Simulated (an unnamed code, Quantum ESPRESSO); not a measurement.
# Screening and band shifts of 1T-VO2, 1 layer, part 2 of 6

Aim: how 1T-VO2, 1 layer screens a field along its normal, and what the field does to its bands.

Quantum ESPRESSO 7.5; plane-wave DFT, LDA, GBRV ultrasoft pseudopotentials; geometry and cross-check by the unnamed code with PAW datasets.

So far: Set-up; Geometry from the unnamed code.

### Step 3. SCF with pw.x: no field

The zero-field run is the reference. tefield and dipfield are on already, so that all runs share k-points and boundary.

Level of this step: plane-wave DFT, LDA, GBRV ultrasoft pseudopotentials (Quantum ESPRESSO 7.5).

Input file f0.in:

```
&control
  prefix = 'f0'
  outdir = './out'
  pseudo_dir = './pseudo'
  calculation = 'scf'
  tprnfor = .true.
  tefield = .true.
  dipfield = .true.
/
&system
  ibrav = 0
  nat = 3
  ntyp = 2
  ecutwfc = 40
  ecutrho = 200
  occupations = 'smearing'
  smearing = 'fd'
  degauss = 0.004
  edir = 3
  emaxpos = 0.97
  eopreg = 0.04
  eamp = 0.0
  nspin = 2
  starting_magnetization(2) = 0.17
/
&electrons
  conv_thr = 1e-09
  mixing_beta = 0.4
  electron_maxstep = 120
  mixing_mode = 'plain'
/
ATOMIC_SPECIES
  O   15.9990  o_lda_v1.2.uspp.F.UPF
  V   50.9415  v_lda_v1.4.uspp.F.UPF
CELL_PARAMETERS angstrom
  2.88449999302507 -0.00000000000000 -0.00000000000000
  -1.44224999651254 2.49805027117575 -0.00000000000000
  -0.00000000000000 -0.00000000000000 19.28155417720000
ATOMIC_POSITIONS crystal
  O   0.666666666667 0.333333333333 0.448355595993
  V   0.000000000000 -0.000000000000 0.500000002581
  O   0.333333333333 0.666666666667 0.551644401427
K_POINTS automatic
  12 12 1 0 0 0
```

The run is started by

```console
$ OMP_NUM_THREADS=1 mpirun -n 4 pw.x -nk 4 -in f0.in > f0.out
```

Output:

```text
Program PWSCF v.7.5 starts
[citation notice left out]

     Parallel version (MPI & OpenMP), running on       4 processor cores
     Number of MPI processes:                 4
     Threads/MPI process:                     1

     MPI processes distributed on     1 nodes
[...]
Current dimensions of program PWSCF are:
     Max number of different atomic species (ntypx) = 10
     Max number of k-points (npk) =  40000
     Max angular momentum in pseudopotentials (lmaxx) =  4
     Presently no symmetry can be used with electric field

     K-points division:     npool     =       4
     Subspace diagonalization in iterative solution of the eigenvalue problem:
     a serial algorithm will be used

     G-vector sticks info
     --------------------
     sticks:   dense  smooth     PW     G-vecs:    dense   smooth      PW
     Sum         421     313    121                44877    31803    6711

     Using Slab Decomposition

     bravais-lattice index     =            0
     lattice parameter (alat)  =       5.4509  a.u.
     unit-cell volume          =     937.5844 (a.u.)^3
     number of atoms/cell      =            3
     number of atomic types    =            2
     number of electrons       =        25.00
     number of Kohn-Sham states=           17
     kinetic-energy cutoff     =      40.0000  Ry
     charge density cutoff     =     200.0000  Ry
     scf convergence threshold =      1.0E-09
     mixing beta               =       0.4000
     number of iterations used =            8  plain     mixing
     Exchange-correlation=  SLA  PZ   NOGX NOGC
                           (   1   1   0   0   0   0   0)

     celldm(1)=   5.450915  celldm(2)=   0.000000  celldm(3)=   0.000000
     celldm(4)=   0.000000  celldm(5)=   0.000000  celldm(6)=   0.000000

     crystal axes: (cart. coord. in units of alat)
               a(1) = (   1.000000  -0.000000  -0.000000 )
               a(2) = (  -0.500000   0.866025  -0.000000 )
               a(3) = (  -0.000000  -0.000000   6.684540 )

     reciprocal axes: (cart. coord. in units 2 pi/alat)
               b(1) = (  1.000000  0.577350  0.000000 )
               b(2) = (  0.000000  1.154701  0.000000 )
               b(3) = (  0.000000  0.000000  0.149599 )

     PseudoPot. # 1 for O  read from file:
     ./pseudo/o_lda_v1.2.uspp.F.UPF
     Pseudo is Ultrasoft + core correction, Zval =  6.0
     Generated by new atomic code, or converted to UPF format
     Using radial grid of  737 points,  5 beta functions with:
                l(1) =   0
                l(2) =   0
                l(3) =   1
                l(4) =   1
                l(5) =   2
     Q(r) pseudized with  8 coefficients,  rinner =    0.900   0.900   0.900
                                                       0.900   0.900

     PseudoPot. # 2 for V  read from file:
     ./pseudo/v_lda_v1.4.uspp.F.UPF
     Pseudo is Ultrasoft + core correction, Zval = 13.0
     Generated by new atomic code, or converted to UPF format
     Using radial grid of  853 points,  6 beta functions with:
                l(1) =   0
                l(2) =   0
                l(3) =   1
                l(4) =   1
                l(5) =   2
                l(6) =   2
     Q(r) pseudized with  8 coefficients,  rinner =    1.100   1.100   1.100
                                                       1.100   1.100

     atomic species   valence    mass     pseudopotential
     O                 6.00    15.99900     O ( 1.00)
     V                13.00    50.94150     V ( 1.00)

     Starting magnetic structure
     atomic species   magnetization
     O               0.000
     V               0.170

     No symmetry found

   Cartesian axes

     site n.     atom                  positions (alat units)
         1        O      tau(   1) = (   0.5000000   0.2886751   2.9970507  )
         2        V      tau(   2) = (   0.0000000  -0.0000000   3.3422698  )
         3        O      tau(   3) = (  -0.0000000   0.5773503   3.6874888  )

     number of k points=    74  Fermi-Dirac smearing, width (Ry)=  0.0040
                       cart. coord. in units 2pi/alat
        k(    1) = (   0.0000000   0.0000000   0.0000000), wk =   0.0069444
        k(    2) = (   0.0000000   0.0962250   0.0000000), wk =   0.0138889
        k(    3) = (   0.0000000   0.1924501   0.0000000), wk =   0.0138889
        k(    4) = (   0.0000000   0.2886751   0.0000000), wk =   0.0138889
        k(    5) = (   0.0000000   0.3849002   0.0000000), wk =   0.0138889
        k(    6) = (   0.0000000   0.4811252   0.0000000), wk =   0.0138889
        k(    7) = (   0.0000000  -0.5773503   0.0000000), wk =   0.0069444
        k(    8) = (   0.0833333   0.0481125   0.0000000), wk =   0.0138889
        k(    9) = (   0.0833333   0.1443376   0.0000000), wk =   0.0138889
        k(   10) = (   0.0833333   0.2405626   0.0000000), wk =   0.0138889
[...]
k(   74) = (  -0.5000000  -0.8660254   0.0000000), wk =   0.0069444

     Dense  grid:    44877 G-vectors     FFT dimensions: (  25,  25, 180)

     Smooth grid:    31803 G-vectors     FFT dimensions: (  24,  24, 150)

     Check: negative core charge=   -0.000002
     Generating pointlists ...
     new r_m :   0.2775 (alat units)  1.5125 (a.u.) for type    1
     new r_m :   0.2775 (alat units)  1.5125 (a.u.) for type    2

     Initial potential from superposition of free atoms

     starting charge      24.9990, renormalised to      25.0000

     negative rho (up, down):  8.315E-04 6.063E-04

     Adding external electric field

     Computed dipole along edir(3) :
        Dipole                0.0000 Ry au,          0.0000 Debye
        Dipole field          0.0000 Ry au,

        Potential amp.       -0.0000 Ry
        Total length         34.9794 bohr

     Adding external electric field

     Computed dipole along edir(3) :
        Dipole                0.0000 Ry au,          0.0000 Debye
        Dipole field          0.0000 Ry au,

        Potential amp.       -0.0000 Ry
        Total length         34.9794 bohr

     Starting wfcs are   18 randomized atomic wfcs

     Self-consistent Calculation

     iteration #  1     ecut=    40.00 Ry     beta= 0.40
     Davidson diagonalization with overlap
     ethr =  1.00E-02,  avg # of iterations =  2.0

[...]
Dipole               -0.0001 Ry au,         -0.0004 Debye
[...]
total energy              =    -209.84718140 Ry
     estimated scf accuracy    <       0.00023541 Ry

     total magnetization       =     1.00 Bohr mag/cell
     absolute magnetization    =     1.07 Bohr mag/cell

     iteration #  8     ecut=    40.00 Ry     beta= 0.40
[...]
negative rho (up, down):  6.179E-04 1.685E-03

[...]
Dipole               -0.0001 Ry au,         -0.0003 Debye
[...]
Dipole               -0.0001 Ry au,         -0.0003 Debye
[...]
total energy              =    -209.84719946 Ry
     estimated scf accuracy    <       0.00002562 Ry

     total magnetization       =     1.00 Bohr mag/cell
     absolute magnetization    =     1.06 Bohr mag/cell

     iteration #  9     ecut=    40.00 Ry     beta= 0.40
[...]
negative rho (up, down):  6.208E-04 1.681E-03

[...]
Dipole                0.0000 Ry au,          0.0001 Debye
[...]
Dipole                0.0000 Ry au,          0.0001 Debye
[...]
total energy              =    -209.84720341 Ry
     estimated scf accuracy    <       0.00005661 Ry

     total magnetization       =     1.00 Bohr mag/cell
     absolute magnetization    =     1.06 Bohr mag/cell

     iteration # 10     ecut=    40.00 Ry     beta= 0.40
[...]
negative rho (up, down):  6.215E-04 1.680E-03

[...]
Dipole                0.0000 Ry au,          0.0001 Debye
[...]
Dipole                0.0000 Ry au,          0.0001 Debye
[...]
total energy              =    -209.84721129 Ry
     estimated scf accuracy    <       0.00000063 Ry

     total magnetization       =     1.00 Bohr mag/cell
     absolute magnetization    =     1.06 Bohr mag/cell

     iteration # 11     ecut=    40.00 Ry     beta= 0.40
[...]
negative rho (up, down):  6.219E-04 1.680E-03

[...]
Dipole               -0.0000 Ry au,         -0.0000 Debye
[...]
Dipole               -0.0000 Ry au,         -0.0000 Debye
[...]
total energy              =    -209.84721127 Ry
     estimated scf accuracy    <       0.00000057 Ry

     total magnetization       =     1.00 Bohr mag/cell
     absolute magnetization    =     1.06 Bohr mag/cell

     iteration # 12     ecut=    40.00 Ry     beta= 0.40
[...]
negative rho (up, down):  6.219E-04 1.681E-03

[...]
Dipole                0.0000 Ry au,          0.0000 Debye
[...]
Dipole                0.0000 Ry au,          0.0000 Debye
[...]
total energy              =    -209.84721131 Ry
     estimated scf accuracy    <       0.00000012 Ry

     total magnetization       =     1.00 Bohr mag/cell
     absolute magnetization    =     1.05 Bohr mag/cell

     iteration # 13     ecut=    40.00 Ry     beta= 0.40
[...]
negative rho (up, down):  6.220E-04 1.681E-03

[...]
Dipole                0.0000 Ry au,          0.0000 Debye
[...]
Dipole                0.0000 Ry au,          0.0000 Debye
[...]
total energy              =    -209.84721133 Ry
     estimated scf accuracy    <          1.7E-09 Ry

     total magnetization       =     1.00 Bohr mag/cell
     absolute magnetization    =     1.05 Bohr mag/cell

     iteration # 14     ecut=    40.00 Ry     beta= 0.40
[...]
negative rho (up, down):  6.220E-04 1.681E-03

[...]
Dipole               -0.0000 Ry au,         -0.0000 Debye
[...]
Dipole               -0.0000 Ry au,         -0.0000 Debye
[...]
total energy              =    -209.84721133 Ry
     estimated scf accuracy    <          5.3E-09 Ry

     total magnetization       =     1.00 Bohr mag/cell
     absolute magnetization    =     1.05 Bohr mag/cell

     iteration # 15     ecut=    40.00 Ry     beta= 0.40
[...]
negative rho (up, down):  6.221E-04 1.681E-03

[...]
Dipole                0.0000 Ry au,          0.0000 Debye
[...]
Dipole                0.0000 Ry au,          0.0000 Debye
[...]
Magnetic moment per site  (integrated on atomic sphere of radius R)
     atom   1 (R=0.277)  charge=  5.3184  magn=  0.0007
     atom   2 (R=0.277)  charge=  9.5971  magn=  0.7643
     atom   3 (R=0.277)  charge=  5.3184  magn=  0.0007

[...]
End of self-consistent calculation

     Number of k-points >= 100: set verbosity='high' to print the bands.

     the Fermi energy is    -3.1006 ev

!    total energy              =    -209.84721133 Ry
     estimated scf accuracy    <          6.3E-11 Ry
     smearing contrib. (-TS)   =      -0.00125896 Ry
     internal energy E=F+TS    =    -209.84595237 Ry

     The total energy is F=E-TS. E is the sum of the following terms:
     one-electron contribution =   -1416.93221124 Ry
     hartree contribution      =     707.84719356 Ry
     xc contribution           =     -33.59539122 Ry
     ewald contribution        =     532.83445653 Ry
     electric field correction =       0.00000000 Ry

     total magnetization       =     1.00 Bohr mag/cell
     absolute magnetization    =     1.05 Bohr mag/cell

     convergence has been achieved in  15 iterations

     negative rho (up, down):  6.221E-04 1.681E-03

     Forces acting on atoms (cartesian axes, Ry/au):

     atom    1 type  1   force =     0.00000000   -0.00000000    0.02898539
     atom    2 type  2   force =     0.00000000    0.00000000   -0.00000004
     atom    3 type  1   force =    -0.00000000    0.00000000   -0.02898535

     Total force =     0.040992     Total SCF correction =     0.000018

[...]
=------------------------------------------------------------------------------=
   JOB DONE.
=------------------------------------------------------------------------------=
```

Read from the output:

* free energy: -2855.1168 eV
* energy at zero smearing: -2855.1082 eV
* Fermi energy: -3.101 eV
* magnetization: 1 μB
* absolute magnetization: 1.05 μB
* dipole along the normal: 0 e·Å
* site moments: 7.00e-4, 0.7643, 7.00e-4 μB

The run needed 15 iterations to bring the estimated error under 1e-09 Ry; the largest force on any atom, held or free, is 0.75 eV/Å. The cell keeps a moment of 1.0 μB.

### Step 4. Potential by pp.x

plot_num = 11 writes the bare and Hartree potential. It leaves out exchange and correlation, which fade slowly, so it flattens close to the surface.

Input file f0.pot.in:

```
&inputpp
  prefix = 'f0'
  outdir = './out'
  filplot = 'f0.pot.dat'
  plot_num = 11
/
```

The run is started by

```console
$ OMP_NUM_THREADS=1 mpirun -n 4 pp.x -in f0.pot.in > f0.pot.out
```

Numbers from this step:

| Quantity | Value |
| --- | --- |
| work function of the upper face | 6.809 eV |
| slope of the potential above | -2.78e-6 eV/Å |
| upper vacuum line continued to the top atoms, over the Fermi level | 6.809 eV |
| work function of the lower face | 6.809 eV |
| slope of the potential below | 8.37e-8 eV/Å |
| lower vacuum line continued to the bottom atoms, over the Fermi level | 6.809 eV |

The vacuum is flat to 0.1 meV/Å, so its level is well defined. Inside the slab the curve depends on the local part of the pseudopotentials; only the vacuum level has a meaning of its own.

(Part 2 of 6 ends here.)

[Logs are printed without paths, hosts, clocks, repeated set-up lines and the standing remarks that a program may print on its own settings, such as how far it seeks lower states.]

[Hosts, paths, dates, database ids (printed as entryN), source tags and the programs' standing remarks are cut or masked in the printed files.]

[Maps of the electrostatic potential energy from the unnamed code leave out the sawtooth potential of an applied field or a dipole correction, so their vacuum need not be flat; planar profiles and work functions include it.]
